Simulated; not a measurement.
Computed results, one entry a study.

```
Gap series from Ag(100) / 4.0 Å vacuum / Ag(100)
1.0
     2.88938    0.00000    0.00000
     0.00000    2.88938    0.00000
     0.00000    0.00000   62.94820
Ag
24
Direct
  0.00000 0.00000 0.11120
  0.50000 0.50000 0.14366
  0.00000 0.00000 0.17612
  0.50000 0.50000 0.20857
  0.00000 0.00000 0.24103
  0.50000 0.50000 0.27349
  0.00000 0.00000 0.30594
  0.50000 0.50000 0.33840
  0.00000 0.00000 0.37086
  0.50000 0.50000 0.40331
  0.00000 0.00000 0.43577
  0.50000 0.50000 0.46823
  0.50000 0.50000 0.53177
  0.00000 0.00000 0.56423
  0.50000 0.50000 0.59669
  0.00000 0.00000 0.62914
  0.50000 0.50000 0.66160
  0.00000 0.00000 0.69406
  0.50000 0.50000 0.72651
  0.00000 0.00000 0.75897
  0.50000 0.50000 0.79143
  0.00000 0.00000 0.82388
  0.50000 0.50000 0.85634
  0.00000 0.00000 0.88880
# method: plane-wave DFT, PBE, PAW files; density and current solved under bias between two reservoirs (Landauer), atoms on ideal sites; PAW set soft_1 (and 2 further levels or steps)
# program: unnamed code
# settings of one run: cutoff 420 eV, 7×7×1 k-mesh, Fermi-Dirac occupations, smearing width 0.1 eV, left face Ag(100), right face Ag(100), gap 4 A, plane to plane, PAW set soft 1
# cost: 2 runs, 7.7 min in all on 4 threads of Intel Xeon Platinum 8488C (Sapphire Rapids), shared host (the runs of this entry)
# notes: The program’s warnings: xc potential rough in thin density. That is far under a work function; overlap of the surface potentials can’t be assumed to explain it, and resonant states of the two faces may carry the current. On every other k-point the current at 4 Å differs by up to 2.2 % (at 0.8 V), a sign, though no proof, that the mesh serves.
# I/V at 0.4 V, gap 4 Å: 0.2929 G0 per cell
# I/V at 0.4 V, gap 5.5 Å: 0.02889 G0 per cell
# decay constant β between the two widest gaps: 1.54 Å⁻¹
# apparent barrier ħ²β²/8m from the widest gaps: 2.27 eV
```

[Logs are printed without paths, hosts, clocks, repeated set-up lines and the standing remarks that a program may print on its own settings, such as how far it seeks lower states.]

[Hosts, paths, dates, database ids (printed as entryN), source tags and the programs' standing remarks are cut or masked in the printed files.]
